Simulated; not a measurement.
## The honeycomb GaAs monolayer under a gate

How does the honeycomb GaAs monolayer take up charge from its gate?

Method: plane-wave DFT, PBE-D3(BJ), built-in PAW.

## Step 1: Starting point

The cell holds 2 atoms: 1 As and 1 Ga. Its edges and angles: a = 4.050 Å, b = 4.050 Å, c = 32.180 Å, α = 90.0°, β = 90.0°, γ = 120.0°. Vacuum lies along c.

## Step 2: Relaxing the slab

The starting cell is a guess, so the in-plane lattice and the atoms are relaxed first, with the slab cut off from its images along the normal.

Contents of input.yaml:

```yaml
crystal:
  lattice:
    - [4.05, 0.0, 0.0]
    - [-2.025, 3.5074028853, 0.0]
    - [0.0, 0.0, 32.1799999985]
  atoms:
    - { symbol: As, position: [0.6666666667, 0.3333333333, 0.4909881914] }
    - { symbol: Ga, position: [0.3333333333, 0.6666666667, 0.5090118086] }
  periodic: [true, true, false]
kpoints:
  mp_grid: { grid: [12, 12, 1] }
hamiltonian:
  xc: pbe
  dispersion: d3bj
scf:
  occupations: { method: fermi_dirac, width: 0.05 }
  convergence: { dr2_threshold: 1.0e-09 }
relax:
  f_tol: 0.004
  max_steps: 90
  cell: {}
output:
  write_potential: true
  write_density: true
  volumetric_format: npy
```

Launch:

```sh
$ dft run input.yaml --threads 4 --pin off --max-ram 16384MiB --backend cpu --events-out ev --progress --plain --runs-dir out
```

Numbers of over 12 decimals in the logs are rounded to 6 here.

Output:

```text
Warning: relax.cell: scf.convergence.dr2_threshold = 1e-9 eV is looser than the 1.78672889197e-10 eV advised for a relaxation that steers and ends on the stress (1e-10 eV for each atom of the cell: 2, times the square of relax.cell.stress_2d_tol = 0.05 N/m over 10.6 Å (the atoms' height at the walk's start and 5 Å past either face), 4.726e-2 GPa, over a crystal's default 0.05). What an SCF threshold leaves in a stress goes as its square root, and in the free energy as the threshold itself, and one threshold admits the most on a small cell: [figures from the program's tests cut] Set scf.convergence.dr2_threshold to 1.78672889197e-10 eV or tighter. [rest of the remark cut]
Engine: dft, aarch64-unknown-linux-gnu
Pseudopotentials: kind: paw
Pseudopotential: As, paw, valence charge 15, recommended cutoff 420 eV (normal), As.paw
Pseudopotential: Ga, paw, valence charge 13, recommended cutoff 420 eV (normal), Ga.paw
Functional definition: PBE
  parameter kappa = 0.804
  parameter beta = 0.066725
  exchange = pbe_x(kappa = kappa, mu = beta*pi^2/3)
  correlation = pbe_c(beta = beta)
Crystal: 2 atoms, lattice volume = 457.116 Å³
Basis set: ecut = 420 eV, 8927 PW (Γ), exchange–correlation on 60×60×432 points (8 copies of the dense FFT grid, shifted against one another)
Bands: 18, of which v1, the nominal top of the filled ones, is band 14 counted from 1 (13 counted from 0)
Symmetry: 6 space group operations
Space group: P3m1 (ITA 156), of the structure as read, at distance tolerance 7.7e-5 Å
k-points: 19 of 144 (time reversal used)
Non-local potential: As, projectors of the file, l = 0: 2, l = 1: 2, l = 2: 3, l = 3: 1
Non-local potential: Ga, projectors of the file, l = 0: 2, l = 1: 2, l = 2: 3, l = 3: 1
PAW form: soft (Blöchl's): semilocal exchange-correlation on the pseudo side does not see the compensation charge
PAW one-centre angular grid: As, 590 points (default); XC on 64 Gauss nodes
PAW one-centre angular grid: Ga, 590 points (default); XC on 64 Gauss nodes
Initial density: superposition of atomic densities (neutral atoms: chi_scale 0, normalization atom), corrected by the library's trained network
Initial wavefunctions: pseudopotential atomic-orbital guess
Functional: x = pbe(κ = 0.804, μ = 0.219515), c = pbe(β = 0.066725)
SCF iter   1: F=—  HF=-8639.314955 eV  |F-HF|=—  |Δ(HF+E_count)|=         —  Δρ=1.16e-3  dr2=8.49e-3  ethr=1.77e-3  ⟨swp⟩=9.4  Hψ=2167  notcnv=0
preconditioner: auto → none  [insulator: Δε(μ)=1.071 eV  Ē_g=14.291 eV  σ=0.050 eV  W_gap=1.00  n_scr=16 (ndim 8)  ℏωp=7.4 eV  f_vac=0.845  D(μ)=0.00/eV (n_scr^D=0)  ε∞_Penn≈1.3]
SCF iter   2: F=—  HF=-8639.313319 eV  |F-HF|=—  |Δ(HF+E_count)|=   1.64e-3  Δρ=4.81e-4  dr2=1.51e-3  ethr=3.03e-5  ⟨swp⟩=3.4  Hψ=867  notcnv=0
SCF iter   3: F=—  HF=-8639.314955 eV  |F-HF|=—  |Δ(HF+E_count)|=   1.64e-3  Δρ=3.35e-4  dr2=3.39e-3  ethr=5.41e-6  ⟨swp⟩=3.1  Hψ=633  notcnv=0
SCF iter   4: F=—  HF=-8639.314376 eV  |F-HF|=—  |Δ(HF+E_count)|=   5.79e-4  Δρ=1.18e-4  dr2=9.25e-5  ethr=5.41e-6  ⟨swp⟩=4.0  Hψ=652  notcnv=0
SCF iter   5: F=—  HF=-8639.314478 eV  |F-HF|=—  |Δ(HF+E_count)|=   1.02e-4  Δρ=5.04e-5  dr2=1.08e-5  ethr=3.30e-7  ⟨swp⟩=2.7  Hψ=625  notcnv=0
SCF iter   6: F=—  HF=-8639.314528 eV  |F-HF|=—  |Δ(HF+E_count)|=   5.03e-5  Δρ=8.10e-6  dr2=3.38e-7  ethr=3.86e-8  ⟨swp⟩=3.4  Hψ=717  notcnv=0
SCF iter   7: F=—  HF=-8639.314546 eV  |F-HF|=—  |Δ(HF+E_count)|=   1.76e-5  Δρ=2.63e-6  dr2=2.65e-8  ethr=1.21e-9  ⟨swp⟩=2.9  Hψ=709  notcnv=0
SCF iter   8: F=—  HF=-8639.314546 eV  |F-HF|=—  |Δ(HF+E_count)|=   6.46e-8  Δρ=8.29e-7  dr2=2.39e-9  ethr=9.47e-11  ⟨swp⟩=3.1  Hψ=562  notcnv=0
SCF iter   9: F=-8639.314546 eV  HF=-8639.314546 eV  |F-HF|=2.75e-9  |Δ(HF+E_count)|=   3.78e-8  Δρ=1.70e-7  dr2=9.98e-11  ethr=3.57e-12  ⟨swp⟩=10.8  Hψ=2212  notcnv=0
SCF 1 converged in 9 iterations: F = -8639.314546 eV  dr2 = 9.98e-11
  greatest PAW one-centre occupation: 0.999 electrons in one spin orbital (limit 2), on the As atom at site 0 (counted from 0), in its partial waves of l = 2
relax step   1: F+E_penalty+E_count = -8639.31454581 eV  Δ(F+E_penalty+E_count) = +0.000e0 eV  max|allowed force component| = 1.807e-2 eV/Å  Δτ_max = 0.0000 Å  P = -0.447 N/m  Ω = 457.116 Å³  fix = [c, alpha, beta]  reactions: c -0.000 N/m  (9 SCF iters, accepted)
Crystal: 2 atoms, lattice volume = 453.949 Å³
Basis set: ecut = 420 eV, 8891 PW (Γ), exchange–correlation on 60×60×432 points (8 copies of the dense FFT grid, shifted against one another)
Initial density: handed on by an earlier stage of this run
Initial wavefunctions: those handed on with the density
iter 1 solved again at ethr=8.02e-7 eV; its pass at ethr=3.10e-3 eV (dr2=2.24e-4 eV) is discarded
SCF iter   1: F=—  HF=-8639.316602 eV  |F-HF|=—  |Δ(HF+E_count)|=         —  Δρ=1.55e-4  dr2=2.47e-4  ethr=8.02e-7  ⟨swp⟩=3.0  Hψ=2244  notcnv=0
preconditioner: auto → none  [insulator: Δε(μ)=1.166 eV  Ē_g=14.388 eV  σ=0.050 eV  W_gap=1.00  n_scr=16 (ndim 8)  ℏωp=7.4 eV  f_vac=0.845  D(μ)=0.00/eV (n_scr^D=0)  ε∞_Penn≈1.3]
SCF iter   2: F=—  HF=-8639.316542 eV  |F-HF|=—  |Δ(HF+E_count)|=   6.03e-5  Δρ=8.54e-5  dr2=1.34e-4  ethr=8.02e-7  ⟨swp⟩=2.7  Hψ=558  notcnv=0
SCF iter   3: F=—  HF=-8639.316530 eV  |F-HF|=—  |Δ(HF+E_count)|=   1.21e-5  Δρ=5.27e-5  dr2=7.05e-5  ethr=4.77e-7  ⟨swp⟩=2.6  Hψ=476  notcnv=0
SCF iter   4: F=—  HF=-8639.316520 eV  |F-HF|=—  |Δ(HF+E_count)|=   9.93e-6  Δρ=2.14e-5  dr2=6.31e-6  ethr=2.52e-7  ⟨swp⟩=1.9  Hψ=379  notcnv=0
SCF iter   5: F=—  HF=-8639.316519 eV  |F-HF|=—  |Δ(HF+E_count)|=   4.24e-7  Δρ=5.95e-6  dr2=3.40e-7  ethr=2.25e-8  ⟨swp⟩=2.2  Hψ=486  notcnv=0
SCF iter   6: F=—  HF=-8639.316538 eV  |F-HF|=—  |Δ(HF+E_count)|=   1.89e-5  Δρ=1.22e-6  dr2=5.49e-9  ethr=1.21e-9  ⟨swp⟩=2.6  Hψ=562  notcnv=0
SCF iter   7: F=-8639.316538 eV  HF=-8639.316538 eV  |F-HF|=4.06e-10  |Δ(HF+E_count)|=   4.89e-9  Δρ=3.61e-7  dr2=3.89e-10  ethr=3.57e-12  ⟨swp⟩=10.7  Hψ=2332  notcnv=0
SCF 2 converged in 7 iterations: F = -8639.316538 eV  dr2 = 3.89e-10
relax step   2: F+E_penalty+E_count = -8639.31653809 eV  Δ(F+E_penalty+E_count) = -1.992e-3 eV  max|allowed force component| = 1.795e-2 eV/Å  Δτ_max = 0.0035 Å  P = -0.221 N/m  Ω = 453.949 Å³  energy of the carried Pulay correction = +6.262e-5 eV  fix = [c, alpha, beta]  reactions: c -0.000 N/m  (7 SCF iters, accepted)
Crystal: 2 atoms, lattice volume = 451.180 Å³
Basis set: ecut = 420 eV, 8867 PW (Γ), exchange–correlation on 60×60×432 points (8 copies of the dense FFT grid, shifted against one another)
iter 1 solved again at ethr=5.01e-7 eV; its pass at ethr=3.10e-3 eV (dr2=1.40e-4 eV) is discarded
SCF iter   1: F=—  HF=-8639.317171 eV  |F-HF|=—  |Δ(HF+E_count)|=         —  Δρ=1.35e-4  dr2=1.51e-4  ethr=5.01e-7  ⟨swp⟩=3.2  Hψ=2220  notcnv=0
preconditioner: auto → none  [insulator: Δε(μ)=1.218 eV  Ē_g=14.408 eV  σ=0.050 eV  W_gap=1.00  n_scr=16 (ndim 8)  ℏωp=7.4 eV  f_vac=0.845  D(μ)=0.00/eV (n_scr^D=0)  ε∞_Penn≈1.3]
SCF iter   2: F=—  HF=-8639.317144 eV  |F-HF|=—  |Δ(HF+E_count)|=   2.69e-5  Δρ=6.39e-5  dr2=7.53e-5  ethr=5.01e-7  ⟨swp⟩=2.5  Hψ=545  notcnv=0
SCF iter   3: F=—  HF=-8639.317139 eV  |F-HF|=—  |Δ(HF+E_count)|=   5.78e-6  Δρ=4.23e-5  dr2=3.62e-5  ethr=2.69e-7  ⟨swp⟩=3.5  Hψ=565  notcnv=0
SCF iter   4: F=—  HF=-8639.317134 eV  |F-HF|=—  |Δ(HF+E_count)|=   4.51e-6  Δρ=2.05e-5  dr2=4.35e-6  ethr=1.29e-7  ⟨swp⟩=1.9  Hψ=382  notcnv=0
SCF iter   5: F=—  HF=-8639.317133 eV  |F-HF|=—  |Δ(HF+E_count)|=   1.00e-6  Δρ=6.80e-6  dr2=4.78e-7  ethr=1.55e-8  ⟨swp⟩=2.1  Hψ=527  notcnv=0
SCF iter   6: F=—  HF=-8639.317152 eV  |F-HF|=—  |Δ(HF+E_count)|=   1.92e-5  Δρ=1.30e-6  dr2=6.46e-9  ethr=1.71e-9  ⟨swp⟩=2.8  Hψ=536  notcnv=0
SCF iter   7: F=-8639.317152 eV  HF=-8639.317152 eV  |F-HF|=3.80e-10  |Δ(HF+E_count)|=   5.79e-9  Δρ=4.16e-7  dr2=4.74e-10  ethr=3.57e-12  ⟨swp⟩=10.8  Hψ=2334  notcnv=0
SCF 3 converged in 7 iterations: F = -8639.317152 eV  dr2 = 4.74e-10
relax step   3: F+E_penalty+E_count = -8639.31715237 eV  Δ(F+E_penalty+E_count) = -6.143e-4 eV  max|allowed force component| = 1.107e-2 eV/Å  Δτ_max = 0.0021 Å  P = +0.020 N/m  Ω = 451.180 Å³  energy of the carried Pulay correction = +1.177e-4 eV  fix = [c, alpha, beta]  reactions: c +0.000 N/m  (7 SCF iters, accepted)
[...]
relax step   4: F+E_penalty+E_count = -8639.31717402 eV  Δ(F+E_penalty+E_count) = -2.165e-5 eV  max|allowed force component| = 2.049e-3 eV/Å  Δτ_max = 0.0024 Å  P = +0.001 N/m  Ω = 451.210 Å³  energy of the carried Pulay correction = +1.171e-4 eV  fix = [c, alpha, beta]  reactions: c +0.000 N/m  (6 SCF iters, accepted)
Basis set: ecut = 420 eV, 8867 PW (Γ), exchange–correlation on 54×54×432 points (8 copies of the dense FFT grid, shifted against one another)
Initial wavefunctions: pseudopotential atomic-orbital guess (no wavefunctions were taken with the density)
iter 1 solved again at ethr=3.22e-7 eV; its pass at ethr=3.10e-3 eV (dr2=9.01e-5 eV) is discarded
SCF iter   1: F=—  HF=-8639.317045 eV  |F-HF|=—  |Δ(HF+E_count)|=         —  Δρ=4.29e-6  dr2=2.84e-8  ethr=3.22e-7  ⟨swp⟩=5.3  Hψ=3437  notcnv=0
eigensolver tolerance schedule: the retry pair's looser diagonalisation over-reported the residual by 3165.40 of it (diagonalisation noise at 0.49 of the residual, at the tolerance the schedule requests for it); recorded, not acted on — ethr = c·dr2/N_el stays at c = 1.0e-1
preconditioner: auto → none  [insulator: Δε(μ)=1.232 eV  Ē_g=14.399 eV  σ=0.050 eV  W_gap=1.00  n_scr=16 (ndim 8)  ℏωp=7.4 eV  f_vac=0.845  D(μ)=0.00/eV (n_scr^D=0)  ε∞_Penn≈1.3]
SCF iter   2: F=—  HF=-8639.317060 eV  |F-HF|=—  |Δ(HF+E_count)|=   1.48e-5  Δρ=3.39e-6  dr2=2.47e-8  ethr=1.02e-10  ⟨swp⟩=4.1  Hψ=910  notcnv=0
SCF iter   3: F=—  HF=-8639.317060 eV  |F-HF|=—  |Δ(HF+E_count)|=   1.19e-8  Δρ=1.09e-6  dr2=2.62e-8  ethr=8.82e-11  ⟨swp⟩=2.3  Hψ=571  notcnv=0
SCF iter   4: F=—  HF=-8639.317060 eV  |F-HF|=—  |Δ(HF+E_count)|=   1.91e-9  Δρ=6.82e-7  dr2=1.30e-8  ethr=8.82e-11  ⟨swp⟩=3.5  Hψ=567  notcnv=0
SCF iter   5: F=-8639.317060 eV  HF=-8639.317060 eV  |F-HF|=3.93e-10  |Δ(HF+E_count)|=   2.02e-9  Δρ=2.04e-7  dr2=5.39e-10  ethr=3.57e-12  ⟨swp⟩=13.4  Hψ=2984  notcnv=0
SCF 5 converged in 5 iterations: F = -8639.317060 eV  dr2 = 5.39e-10
relax step   5: F+E_penalty+E_count = -8639.31706006 eV  Δ(F+E_penalty+E_count) = +1.140e-4 eV  max|allowed force component| = 2.028e-3 eV/Å  Δτ_max = 0.0000 Å  P = +0.001 N/m  Ω = 451.210 Å³  fix = [c, alpha, beta]  reactions: c +0.000 N/m  stress off target by 1.03e-3 N/m on what of the cell is left free  SCF on the basis re-selected at this cell (its energy is not comparable with the rows above)  (5 SCF iters)
basis re-selected at this cell: Δ(F+E_penalty+E_count) = +1.140e-4 eV, ΔP = -0.000 N/m vs the last step (what re-selecting the basis moved, of the pressure what is left beyond the Pulay correction that the steps carried, after the strain that the cell walked since its last selection, with what the two solves' SCF thresholds leave and, on support functions, any second-order correction that the steps lacked; it is no measure of the basis error at this ecutwfc). The dense FFT grid was sized anew with the basis: this SCF ran on 27×27×216 points, the steps before it on 30×30×216, so part of this shift can come from that change (see relax.cell in the input reference). [rest of the remark cut]
SCF converged after 5 iterations
Free energy (F): -8639.317060 eV
Harris-Foulkes:  -8639.317060 eV  (|F-HF|=3.93e-10)
Internal energy: -8639.317060 eV  (E = F + TS)
E sigma→0 (E₀):  -8639.317060 eV
Entropy (-TS):   -0.000000 eV (-0.000 meV/atom)
Fermi energy:    -4.538119 eV
--- Per-component energies (eV) ---
  E_band       = -667.965909
  E_kinetic    = 217.071727
  E_local      = -41224.969194  (includes V_loc(G=0)·N_el)
  E_nonlocal   = -246.980581
  E_hartree    = 20449.614266
  E_xc         = -147.253728
  E_vxc        = -135.611224  (∫ρ·V_xc dr)
  E_paw        = -3822.561321  (= ΣΔE_a)
  E_vpaw       = -176.705555  (= ΣTr[D̂ρ^β])
  E_aug_tail   = -0.000117  (compensation charges beyond the density's cutoff)
  E_ewald      = 16136.027563
  E_disp       = -0.265675  (pairwise vdW)
  E_smearing   = -0.000000  (= −TS)
  E_closure    = -0.000000  (closes the sum)
  Σ components = -8639.317060   (vs F -8639.317060, Δ=0.00e0)
--- Forces (eV/Å), atoms counted from 1 ---
  atom   1  As     0.00000000    -0.00000000     0.00203259
  atom   2  Ga     0.00000000     0.00000000    -0.00202251
  max |Σ_I F_I| component: 1.01e-5 eV/Å
--- 2D stress c σ (N/m, compression-positive) ---
        0.001032       0.000000       0.000000
        0.000000       0.001032      -0.000000
        0.000000      -0.000000       0.000000
  P = ½ c Tr σ = 0.0010 N/m
--- Band table (eV; the first three rows and the last of 19) ---
  k-point 0: bands = [... 10 lower, -16.3115, -7.6817, -5.2687, -5.2687, -3.9514, -1.7888, -0.3064, -0.1108]
  k-point 1: bands = [... 10 lower, -16.2459, -7.7123, -6.0093, -5.4048, -3.2443, -1.7029, -0.2592, -0.2081]
  k-point 2: bands = [... 10 lower, -16.0536, -8.1021, -6.6786, -5.7302, -2.6063, -1.5661, -0.1799, 0.0590]
  k-point 18: bands = [... 10 lower, -14.6086, -11.1054, -8.3305, -5.1837, -3.3592, 0.2651, 1.4185, 2.0125]
  the weakly bound empty levels are not read free of the cell's end (no_gap_told)
--- Relaxed structure (4 steps of the walk, 4 accepted, 1 SCFs on fresh bases) ---
  F+E_penalty+E_count = -8639.31706006 eV   max|allowed force component| = 2.028e-3 eV/Å   (the final SCF, on the basis selected at the relaxed cell)
  cell:  # Å, volume = 451.2096 Å³
    - [4.023749, 0.0, 0]
    - [-2.011874, 3.484669, 0]
    - [0, 0, 32.1799999985]
  atoms:
    - { symbol: As, position: [0.666667, 0.333333, 0.490870] }
    - { symbol: Ga, position: [0.333333, 0.666667, 0.509130] }
```

Elapsed: 21 s, on 4 threads of Arm Neoverse V1, shared host; peak memory 0.71 GiB; 76 s of CPU time.

The steps of the relaxation:

```
step  energy less that of the first step (eV)  largest force component (eV/Å)  volume (Å³)
   1                                   0.0000                          0.0181       457.12
   2                                  -0.0020                          0.0180       453.95
   3                                  -0.0026                          0.0111       451.18
   4                                  -0.0026                          0.0020       451.21
  5*                                  -0.0025                          0.0020       451.21
```

Relaxation steps marked * repeat the geometry before them on a plane-wave basis chosen anew for their cell, so energy and pressure can jump there.

The run keeps the 6 symmetry operations that it works with, so distortions that break them were not tested.

```
cell as run  before  after  change
      a (Å)   4.050  4.024  -0.6 %
      b (Å)   4.050  4.024  -0.6 %
```

Final coordinates:

```xyz
2
Lattice="4.0237 0.0000 0.0000 -2.0119 3.4847 0.0000 0.0000 0.0000 32.1800" Properties=species:S:1:pos:R:3
As    2.0119    1.1616   15.7962
Ga    0.0000    2.3231   16.3838
```

The lattice constant a goes from 4.050 to 4.024 Å.

(Part 1 of 4 ends here.)

[Logs are printed without paths, hosts, clocks, repeated set-up lines and the standing remarks that a program may print on its own settings, such as how far it seeks lower states.]

[Hosts, paths, dates, database ids (printed as entryN), source tags and the programs' standing remarks are cut or masked in the printed files.]

[Maps of the electrostatic potential energy from the program leave out the sawtooth potential of an applied field or a dipole correction, so their vacuum need not be flat; planar profiles and work functions include it.]
